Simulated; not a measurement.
# Simulated STM of Ni(100)-c(2x2)-Te, hollow site

Aim: Tersoff-Hamann images and vacuum spectra of Ni(100)-c(2x2)-Te, hollow site.

Program: an electronic-structure code. Level of theory: plane-wave DFT, PBE-D3(BJ), built-in PAW, in the first sound run; inputs show where later runs differ. Results are calculated unless marked as measured.

Report form: the programs' logs are mostly left out.

### 1. The structure

The cell holds 9 atoms: 8 Ni and 1 Te. Its edges and angles: a = 3.520 Å, b = 3.520 Å, c = 24.290 Å, α = 90.0°, β = 90.0°, γ = 90.0°. Vacuum lies along c.

### 2. Relaxation

The structure is relaxed first, because levels and dipoles at a surface follow the positions of the outer atoms.

File input.yaml:

```yaml
crystal:
  lattice:
    - [3.52, 0.0, 0.0]
    - [0.0, 3.52, 0.0]
    - [0.0, 0.0, 24.2903173879]
  atoms:
    - { symbol: Ni, position: [0.0, 0.5, 0.3499336737], spin: 0.7 }
    - { symbol: Ni, position: [0.5, 0.0, 0.3499336737], spin: 0.7 }
    - { symbol: Ni, position: [0.0, 0.0, 0.4223905285], spin: 0.7 }
    - { symbol: Ni, position: [0.5, 0.5, 0.4223905285], spin: 0.7 }
    - { symbol: Ni, position: [0.0, 0.5, 0.4948473833], spin: 0.7 }
    - { symbol: Ni, position: [0.5, 0.0, 0.4948473833], spin: 0.7 }
    - { symbol: Ni, position: [0.0, 0.0, 0.5673042381], spin: 0.7 }
    - { symbol: Ni, position: [0.5, 0.5, 0.5673042381], spin: 0.7 }
    - { symbol: Te, position: [0.5, 0.0, 0.6500663263] }
magnetization:
  spin_polarized: true
kpoints:
  mp_grid: { grid: [8, 8, 1] }
hamiltonian:
  xc: pbe
  dispersion: d3bj
scf:
  occupations: { method: fermi_dirac, width: 0.1 }
  convergence: { dr2_threshold: 1.0e-08 }
efield:
  axis: 3
  dipole_correction: true
  ramp_position: 0.97
  ramp_width: 0.06
relax:
  f_tol: 0.015
  max_steps: 90
  constraints: [{ sites: [0, 1, 2, 3] }]
output:
  write_potential: true
  write_density: true
  volumetric_format: npy
```

Run with:

```sh
$ dft run input.yaml --threads 4 --pin off --max-ram 12288MiB --backend cpu --events-out ev --progress --plain --runs-dir out
```

Wall time 2.4 min (4 threads of Arm Neoverse V2, shared host); peak memory 1.3 GiB; 9.3 min of CPU time.

Relaxation path:

| step | energy less that of the first step (eV) | largest force component (eV/Å) |
| --- | --- | --- |
| 1 | 0.0000 | 1.5215 |
| 2 | -0.1931 | 0.2807 |
| 3 | -0.2021 | 0.1255 |
| 4 | -0.2047 | 0.0274 |
| 5 | -0.2047 | 0.0040 |

Forces are held to the 8 operations that the run works with; a distortion that breaks them can't arise in this run.

The atoms that moved most (Å):

| atom | dx | dy | dz | length |
| --- | --- | --- | --- | --- |
| Te9 | 0.000 | 0.000 | -0.268 | 0.268 |
| Ni5 | 0.000 | 0.000 | -0.045 | 0.045 |
| Ni8 | 0.000 | 0.000 | -0.044 | 0.044 |
| Ni7 | 0.000 | 0.000 | -0.044 | 0.044 |
| Ni6 | 0.000 | 0.000 | -0.022 | 0.022 |

Numbers from this step:

| Property | Result |
| --- | --- |
| energy at zero smearing | -53699.4619 eV |
| total moment | 4.551 μB |
| work function, upper face | 4.120 eV |
| work function, lower face | 4.921 eV |
| dipole along the normal | 0.05486 e·Å |
| step between the vacuum levels | -0.8012 eV |

Site moment by atom:

| atom | site moment (μB) |
| --- | --- |
| Ni1 | 0.755 |
| Ni2 | 0.787 |
| Ni3 | 0.682 |
| Ni4 | 0.682 |
| Ni5 | 0.701 |
| Ni6 | 0.513 |
| Ni7 | 0.320 |
| Ni8 | 0.320 |
| Te9 | 0.010 |

The relaxation took 5 steps and lowered the energy by 0.20 eV; the largest force on the free atoms ends at 0.0040 eV/Å.

The work function of the upper face is 4.12 eV.

### 3. Images and spectra

This step: plane-wave DFT, PBE-D3(BJ), built-in PAW; Tersoff-Hamann images.

In the Tersoff-Hamann model the current follows the density of the states between the Fermi level and the bias, at the tip's place. That density is a faint tail, so the mesh is dense, empty bands are added and converged tightly, and narrow windows give the spectrum.

File input.yaml:

```yaml
crystal:
  lattice:
    - [3.52, 0.0, 0.0]
    - [0.0, 3.52, 0.0]
    - [0.0, 0.0, 24.2903173879]
  atoms:
    - { symbol: Ni, position: [0.0, 0.5, 0.3499336737], spin: 0.7 }
    - { symbol: Ni, position: [0.5, 0.0, 0.3499336737], spin: 0.7 }
    - { symbol: Ni, position: [0.0, 0.0, 0.4223905285], spin: 0.7 }
    - { symbol: Ni, position: [0.5, 0.5, 0.4223905285], spin: 0.7 }
    - { symbol: Ni, position: [0.0, 0.5, 0.4929899503], spin: 0.7 }
    - { symbol: Ni, position: [0.5, 0.0, 0.4939515492], spin: 0.7 }
    - { symbol: Ni, position: [0.0, 0.0, 0.5654842348], spin: 0.7 }
    - { symbol: Ni, position: [0.5, 0.5, 0.5654842348], spin: 0.7 }
    - { symbol: Te, position: [0.5, 0.0, 0.6390243009] }
magnetization:
  spin_polarized: true
kpoints:
  mp_grid: { grid: [18, 18, 1] }
hamiltonian:
  xc: pbe
  dispersion: d3bj
scf:
  occupations: { method: fermi_dirac, width: 0.05 }
  convergence: { dr2_threshold: 1.0e-09 }
  n_extra_bands: 20
efield:
  axis: 3
  dipole_correction: true
  ramp_position: 0.97
  ramp_width: 0.06
output:
  band_densities:
    - { e_range: [-0.3, 0] }
    - { e_range: [-1.0, 0] }
    - { e_range: [-2.0, 0] }
    - { e_range: [0, 0.3] }
    - { e_range: [0, 1.0] }
    - { e_range: [0, 2.0] }
    - { e_range: [-2.0, -1.8] }
    - { e_range: [-1.8, -1.6] }
    - { e_range: [-1.6, -1.4] }
    - { e_range: [-1.4, -1.2] }
    - { e_range: [-1.2, -1.0] }
    - { e_range: [-1.0, -0.8] }
    - { e_range: [-0.8, -0.6] }
    - { e_range: [-0.6, -0.4] }
    - { e_range: [-0.4, -0.2] }
    - { e_range: [-0.2, 0.0] }
    - { e_range: [0.0, 0.2] }
    - { e_range: [0.2, 0.4] }
    - { e_range: [0.4, 0.6] }
    - { e_range: [0.6, 0.8] }
    - { e_range: [0.8, 1.0] }
    - { e_range: [1.0, 1.2] }
    - { e_range: [1.2, 1.4] }
    - { e_range: [1.4, 1.6] }
    - { e_range: [1.6, 1.8] }
    - { e_range: [1.8, 2.0] }
  band_residual_tolerance: 0.0001
  dos: { projected: true, e_range: [-5, 4] }
  write_potential: true
  write_density: true
  volumetric_format: npy
```

Wall time 3.1 min (4 threads); peak memory 3.3 GiB.

Numbers from this step:

```
energy at zero smearing        : -53699.4660 eV
total moment                   : 4.674 μB
work function, upper face      : 4.099 eV
work function, lower face      : 4.926 eV
dipole along the normal        : 0.05667 e·Å
decay constant at -0.3 V       : 1.154 Å⁻¹
decay constant at -1 V         : 1.174 Å⁻¹
decay constant at -2 V         : 1.209 Å⁻¹
decay constant at +0.3 V       : 1.084 Å⁻¹
decay constant at +1 V         : 1.049 Å⁻¹
decay constant at +2 V         : 0.9662 Å⁻¹
step between the vacuum levels : -0.8277 eV
```

Tip height over the top atom over a1 and a2. Constant current at the density 1.144e-06 e/Å^3, sample bias +0.3 V, tip polarisation 0.4 along the up spin.

Values in Å, 12 rows by 16 columns, each cell a mean:
```
4.999 5.000 5.003 5.006 5.010 5.013 5.016 5.017 5.017 5.017 5.015 5.012 5.008 5.005 5.002 5.000
4.996 4.998 5.000 5.003 5.007 5.010 5.013 5.015 5.015 5.014 5.012 5.010 5.005 5.002 4.999 4.997
4.991 4.992 4.995 4.998 5.002 5.006 5.009 5.011 5.011 5.010 5.008 5.005 5.001 4.997 4.994 4.992
4.985 4.986 4.989 4.993 4.997 5.001 5.004 5.006 5.006 5.005 5.003 5.000 4.996 4.992 4.988 4.986
4.980 4.982 4.985 4.988 4.993 4.997 5.000 5.002 5.002 5.001 4.999 4.996 4.991 4.987 4.983 4.981
4.978 4.979 4.982 4.986 4.991 4.995 4.998 5.000 5.000 4.999 4.997 4.994 4.989 4.985 4.981 4.978
4.979 4.980 4.983 4.987 4.991 4.995 4.999 5.000 5.001 5.000 4.998 4.994 4.989 4.986 4.982 4.980
4.983 4.984 4.987 4.990 4.995 4.998 5.002 5.004 5.004 5.003 5.000 4.998 4.993 4.989 4.986 4.984
4.989 4.989 4.992 4.995 5.000 5.003 5.007 5.008 5.009 5.008 5.005 5.002 4.998 4.994 4.991 4.989
4.994 4.995 4.998 5.001 5.005 5.008 5.011 5.013 5.013 5.012 5.010 5.007 5.003 5.000 4.997 4.995
4.998 4.999 5.002 5.005 5.009 5.012 5.015 5.016 5.017 5.016 5.014 5.011 5.007 5.004 5.001 4.999
5.000 5.001 5.004 5.007 5.011 5.013 5.016 5.018 5.018 5.017 5.015 5.013 5.009 5.006 5.002 5.001
```
Columns: a1 from 0 to 0.958; rows upwards: a2 from 0 to 0.958.

Tip height over the top atom over a1 and a2. Constant current at the density 2.791e-04 e/Å^3, sample bias +1 V, tip polarisation 0.4 along the up spin.

Values in Å, 12 rows by 16 columns, each cell a mean:
```
2.98 2.99 3.02 3.04 3.07 3.09 3.10 3.11 3.11 3.11 3.10 3.08 3.06 3.03 3.01 2.99
2.96 2.97 3.00 3.02 3.05 3.07 3.09 3.10 3.10 3.09 3.08 3.06 3.04 3.01 2.99 2.97
2.93 2.94 2.96 2.99 3.02 3.04 3.06 3.07 3.07 3.07 3.05 3.04 3.01 2.98 2.95 2.93
2.88 2.89 2.92 2.95 2.98 3.00 3.03 3.04 3.04 3.04 3.02 3.00 2.97 2.94 2.90 2.88
2.83 2.84 2.87 2.91 2.94 2.97 2.99 3.00 3.01 3.00 2.99 2.96 2.93 2.90 2.86 2.84
2.81 2.82 2.85 2.88 2.92 2.95 2.97 2.99 2.99 2.98 2.97 2.94 2.91 2.87 2.84 2.81
2.81 2.83 2.86 2.89 2.93 2.96 2.98 2.99 3.00 2.99 2.97 2.95 2.91 2.88 2.84 2.82
2.85 2.86 2.89 2.92 2.96 2.99 3.01 3.02 3.02 3.02 3.00 2.98 2.95 2.92 2.88 2.86
2.90 2.91 2.94 2.97 3.00 3.02 3.04 3.05 3.06 3.05 3.04 3.02 2.99 2.96 2.93 2.91
2.95 2.96 2.98 3.01 3.04 3.06 3.08 3.08 3.09 3.08 3.07 3.05 3.02 3.00 2.97 2.95
2.98 2.98 3.01 3.03 3.06 3.08 3.10 3.10 3.11 3.10 3.09 3.08 3.05 3.03 3.00 2.98
2.99 3.00 3.02 3.04 3.07 3.09 3.11 3.11 3.12 3.11 3.10 3.09 3.06 3.04 3.01 2.99
```
Columns: a1 from 0 to 0.958; rows upwards: a2 from 0 to 0.958.

Tip height over the top atom over a1 and a2. Constant current at the density 6.571e-04 e/Å^3, sample bias +2 V.

Ten even steps from '_' (2.80 Å) to '@' (3.13 Å):
```
++++++****##%%%%@@@@@@@@@@@@@@@@@@%%%%##****++++
++++++****####%%%%@@@@@@@@@@@@@@%%%%####****++++
==++++++**####%%%%@@@@@@@@@@@@@@%%%%####**++++++
======++****####%%%%%%@@@@@@%%%%%%####****++====
--======++****####%%%%%%%%%%%%%%####****++======
------====++****######%%%%%%######****++====----
::::----====++****##############****++====----::
....::::--====++********##********++====--::::..
......::::--====++++**********++++====--::::....
____....::----====++++++**++++++====----::....__
______....::--====++++++++++++++====--::....____
______....::----====++++++++++====----::....____
______....::--====++++++++++++++====--::....____
____....::----====++++++**++++++====----::....__
......::::--====++++**********++++====--::::....
....::::--====++********##********++====--::::..
::::----====++****##############****++====----::
------====++****######%%%%%%######****++====----
--======++****####%%%%%%%%%%%%%%####****++======
======++****####%%%%%%@@@@@@%%%%%%####****++====
==++++++**####%%%%@@@@@@@@@@@@@@%%%%####**++++++
++++++****####%%%%@@@@@@@@@@@@@@%%%%####****++++
++++++****##%%%%@@@@@@@@@@@@@@@@@@%%%%##****++++
++++****####%%%%@@@@@@@@@@@@@@@@@@%%%%####****++
```
Columns: a1 from 0 to 0.958; rows upwards: a2 from 0 to 0.958.

Tip height over the top atom over a1 and a2. Constant current at the density 5.599e-07 e/Å^3, sample bias -0.3 V.

Ten even steps from '0' (4.966 Å) to '9' (5.033 Å):
```
445566788999999988766554
444556778899999887765544
444456678889998887665444
334455677888888877655443
333345567778887776554333
222334556677777665543322
112233455666666655433221
111223345556665554332211
001122334455555443322110
000112234445554443221100
000011233444444433211000
000011233444444433211000
000011233444444433211000
000112234445554443221100
001122334455555443322110
111223345556665554332211
112233455666666655433221
222334556677777665543322
333345567778887776554333
334455677888888877655443
444456678889998887665444
444556778899999887765544
445566788999999988766554
445566788999999988766554
```
Columns: a1 from 0 to 0.958; rows upwards: a2 from 0 to 0.958.

Density over a1 and a2. Constant height 5 Å over the top atom, sample bias -1 V.

Values in units of 1e-6 e/Å³, 12 rows by 16 columns, each cell a mean:
```
1.3 1.3 1.3 1.3 1.4 1.4 1.4 1.4 1.4 1.4 1.4 1.4 1.3 1.3 1.3 1.3
1.3 1.3 1.3 1.3 1.3 1.4 1.4 1.4 1.4 1.4 1.4 1.3 1.3 1.3 1.3 1.3
1.2 1.2 1.3 1.3 1.3 1.3 1.3 1.4 1.4 1.4 1.3 1.3 1.3 1.3 1.3 1.2
1.2 1.2 1.2 1.3 1.3 1.3 1.3 1.3 1.3 1.3 1.3 1.3 1.3 1.2 1.2 1.2
1.2 1.2 1.2 1.2 1.3 1.3 1.3 1.3 1.3 1.3 1.3 1.3 1.2 1.2 1.2 1.2
1.2 1.2 1.2 1.2 1.2 1.3 1.3 1.3 1.3 1.3 1.3 1.3 1.2 1.2 1.2 1.2
1.2 1.2 1.2 1.2 1.2 1.3 1.3 1.3 1.3 1.3 1.3 1.3 1.2 1.2 1.2 1.2
1.2 1.2 1.2 1.2 1.3 1.3 1.3 1.3 1.3 1.3 1.3 1.3 1.3 1.2 1.2 1.2
1.2 1.2 1.2 1.3 1.3 1.3 1.3 1.3 1.3 1.3 1.3 1.3 1.3 1.3 1.2 1.2
1.3 1.3 1.3 1.3 1.3 1.3 1.4 1.4 1.4 1.4 1.4 1.3 1.3 1.3 1.3 1.3
1.3 1.3 1.3 1.3 1.3 1.4 1.4 1.4 1.4 1.4 1.4 1.4 1.3 1.3 1.3 1.3
1.3 1.3 1.3 1.3 1.4 1.4 1.4 1.4 1.4 1.4 1.4 1.4 1.3 1.3 1.3 1.3
```
Columns: a1 from 0 to 0.958; rows upwards: a2 from 0 to 0.958.

The local density of states 4 A over the top atom by energy, zero at the Fermi level; values in e/(Å³ eV):

| energy (eV) | mean over the cell | over Te (atom 9) | over Ni (atom 7) |
| --- | --- | --- | --- |
| -1.90 | 5.5e-6 | 7.8e-6 | 5.2e-6 |
| -1.70 | 1.0e-5 | 1.5e-5 | 9.4e-6 |
| -1.50 | 5.7e-6 | 9.1e-6 | 5.2e-6 |
| -1.30 | 1.4e-5 | 2.1e-5 | 1.4e-5 |
| -1.10 | 7.5e-6 | 9.5e-6 | 7.3e-6 |
| -0.90 | 9.7e-6 | 1.3e-5 | 9.3e-6 |
| -0.70 | 9.4e-6 | 1.2e-5 | 9.2e-6 |
| -0.50 | 1.4e-5 | 1.6e-5 | 1.4e-5 |
| -0.30 | 2.0e-5 | 2.2e-5 | 2.0e-5 |
| -0.10 | 1.6e-5 | 1.9e-5 | 1.6e-5 |
| 0.10 | 3.4e-5 | 3.8e-5 | 3.4e-5 |
| 0.30 | 2.6e-5 | 2.8e-5 | 2.6e-5 |
| 0.50 | 4.3e-5 | 5.0e-5 | 4.2e-5 |
| 0.70 | 3.2e-5 | 3.7e-5 | 3.2e-5 |
| 0.90 | 4.3e-5 | 4.9e-5 | 4.3e-5 |
| 1.10 | 4.9e-5 | 6.0e-5 | 4.9e-5 |
| 1.30 | 4.0e-5 | 4.5e-5 | 3.9e-5 |
| 1.50 | 4.9e-5 | 5.6e-5 | 4.9e-5 |
| 1.70 | 8.7e-5 | 9.9e-5 | 8.6e-5 |
| 1.90 | 7.9e-5 | 9.0e-5 | 7.8e-5 |

Spin polarisation of the vacuum states at 4 A against energy, zero at the Fermi level:

| energy (eV) | mean over the cell | over Te (atom 9) | over Ni (atom 7) |
| --- | --- | --- | --- |
| -1.90 | 0.827 | 0.788 | 0.842 |
| -1.70 | 0.435 | 0.418 | 0.446 |
| -1.50 | -0.0754 | -0.114 | -0.0711 |
| -1.30 | -0.482 | -0.499 | -0.479 |
| -1.10 | -0.122 | -0.0777 | -0.129 |
| -0.90 | 0.0825 | 0.0484 | 0.0967 |
| -0.70 | 0.120 | 0.0775 | 0.126 |
| -0.50 | 0.193 | 0.158 | 0.198 |
| -0.30 | 0.423 | 0.371 | 0.432 |
| -0.10 | 0.229 | 0.351 | 0.214 |
| 0.10 | 0.0149 | 0.0385 | 0.00750 |
| 0.30 | -0.151 | -0.143 | -0.153 |
| 0.50 | -0.288 | -0.307 | -0.281 |
| 0.70 | 0.0968 | 0.175 | 0.0822 |
| 0.90 | 0.213 | 0.237 | 0.210 |
| 1.10 | -0.261 | -0.280 | -0.256 |
| 1.30 | -0.154 | -0.0890 | -0.170 |
| 1.50 | -0.436 | -0.447 | -0.439 |
| 1.70 | 0.653 | 0.636 | 0.658 |
| 1.90 | -0.128 | -0.101 | -0.134 |

States from -0.3 to 0 eV. Planar mean of the window's density against height over the top atom:

| height over the top atom (Å) | planar mean of the window's density (e/Å³) |
| --- | --- |
| 1.50 | 0.00155 |
| 1.75 | 9.2e-4 |
| 2.00 | 5.3e-4 |
| 2.25 | 3.0e-4 |
| 2.50 | 1.7e-4 |
| 2.75 | 9.9e-5 |
| 3.00 | 5.7e-5 |
| 3.25 | 3.2e-5 |
| 3.50 | 1.8e-5 |
| 3.75 | 1.0e-5 |
| 4.00 | 5.7e-6 |
| 4.25 | 3.2e-6 |
| 4.50 | 1.8e-6 |
| 4.75 | 1.0e-6 |
| 5.00 | 5.6e-7 |
| 5.25 | 3.1e-7 |
| 5.50 | 1.7e-7 |
| 5.75 | 9.8e-8 |
| 6.00 | 5.5e-8 |
| 6.25 | 3.1e-8 |
| 6.50 | 1.7e-8 |
| 6.75 | 9.7e-9 |
| 7.00 | 5.5e-9 |

Projected DOS per atom over height of the atomic layer and energy from the Fermi level. Layers: Ni2 Ni2 Ni2 Ni2 Te from below.

Ten even steps from '_' (0.06 states/eV) to '@' (4.05 states/eV), each cell a mean:
```
__________
__________
__________
__________
__________
__________
________..
________..
..........
======::..
**--==--..
%%####++__
@@++++**__
##++**##__
**==++++__
++******::
--====++::
::++==--..
::==----..
..----::::
..::::..::
________::
```
Columns: height of the atomic layer (Å) from 8.5 to 15.5; rows upwards: energy from the Fermi level (eV) from -4.97 to 3.92.

Site moment by atom:

| atom | site moment (μB) |
| --- | --- |
| Ni1 | 0.753 |
| Ni2 | 0.793 |
| Ni3 | 0.698 |
| Ni4 | 0.698 |
| Ni5 | 0.722 |
| Ni6 | 0.532 |
| Ni7 | 0.351 |
| Ni8 | 0.351 |
| Te9 | 0.014 |

Spin density in the ca plane at fractional y = 0.000, with atoms of Ni and Te within 0.2 Å of it.

Ten even steps from '0' (0.0 e/Å³) to '9' (2.5 e/Å³), each cell a mean:
```
00000000025100000001100000000000000000000000
00000000000000000000000000000000000000000000
00000000000000000000000000000000000000000000
00001520000000230000000000000000000000000000
00002940000000361000000000000000000000000000
00000110000000010000000000000000000000000000
00000000000000000000000000000000000000000000
00000000001000000000000000000000000000000000
00000000039200000003300000000000000000000000
```
Columns run along c (16.0 Å, from fractional 0.27 to 0.93 of the cell), rows up along a (3.5 Å). Atoms in or near the plane, at fractional coordinates: Ni at (0.35, 0.50), Ni at (0.42, 0.00), Ni at (0.49, 0.50), Ni at (0.57, 0.00), Te at (0.64, 0.50).

Band density in the ca plane at fractional y = 0.000, with atoms of Ni and Te within 0.2 Å of it.

Values in units of 1e-1 Å⁻³, 5 rows by 16 columns, each cell a mean:
```
0.0 0.1 0.1 2.1 0.6 0.0 0.3 2.0 0.1 0.1 0.0 0.0 0.0 0.0 0.0 0.0
0.1 1.0 1.1 0.1 0.1 1.3 0.1 0.0 0.1 0.1 0.0 0.0 0.0 0.0 0.0 0.0
0.1 4.3 5.5 0.0 0.2 5.8 0.3 0.0 0.1 0.1 0.0 0.0 0.0 0.0 0.0 0.0
0.0 0.4 0.4 0.2 0.1 0.4 0.1 0.1 0.1 0.1 0.0 0.0 0.0 0.0 0.0 0.0
0.0 0.0 0.1 3.9 1.1 0.0 0.5 3.9 0.1 0.1 0.0 0.0 0.0 0.0 0.0 0.0
```
Columns run along c (16.0 Å, from fractional 0.27 to 0.93 of the cell), rows up along a (3.5 Å). Atoms in or near the plane, at fractional coordinates: Ni at (0.35, 0.50), Ni at (0.42, 0.00), Ni at (0.49, 0.50), Ni at (0.57, 0.00), Te at (0.64, 0.50).

Band density in the ca plane at fractional y = 0.000, with atoms of Ni and Te within 0.2 Å of it.

Ten steps, logarithmic in the rise over the least value, from '0' (0.0 Å⁻³) to '9' (7.7 Å⁻³), each cell a mean:
```
00000000368620000137740000000000000000000000
00001100124210000013310000000000000000000000
00013431000001332000000000000000000000000000
00136873100013785200000000000000000000000000
00147984100014896200000000000000000000000000
00124652000002563100000000000000000000000000
00011210012100121001100000000000000000000000
00000000246410000025520000000000000000000000
00000001379730000148841000000000000000000000
```
Columns run along c (16.0 Å, from fractional 0.27 to 0.93 of the cell), rows up along a (3.5 Å). Atoms in or near the plane, at fractional coordinates: Ni at (0.35, 0.50), Ni at (0.42, 0.00), Ni at (0.49, 0.50), Ni at (0.57, 0.00), Te at (0.64, 0.50).

By hand: a state at energy E under a flat barrier decays with κ = 0.512 √(barrier in eV) Å⁻¹. For the window at +0.3 V the mean barrier is 4.10 − (+0.15) = 3.95 eV, so κ = 1.02 Å⁻¹ for states at the zone centre; the fit gives 1.08 Å⁻¹. It is larger, as for states with momentum along the surface, which decay faster.

Over the biases and setpoints the corrugation runs from 0.038 to 0.46 Å.

(Part 1 of 2 ends here.)

[Logs are printed without paths, hosts, clocks, repeated set-up lines and the standing remarks that a program may print on its own settings, such as how far it seeks lower states.]

[Hosts, paths, dates, database ids (printed as entryN), source tags and the programs' standing remarks are cut or masked in the printed files.]
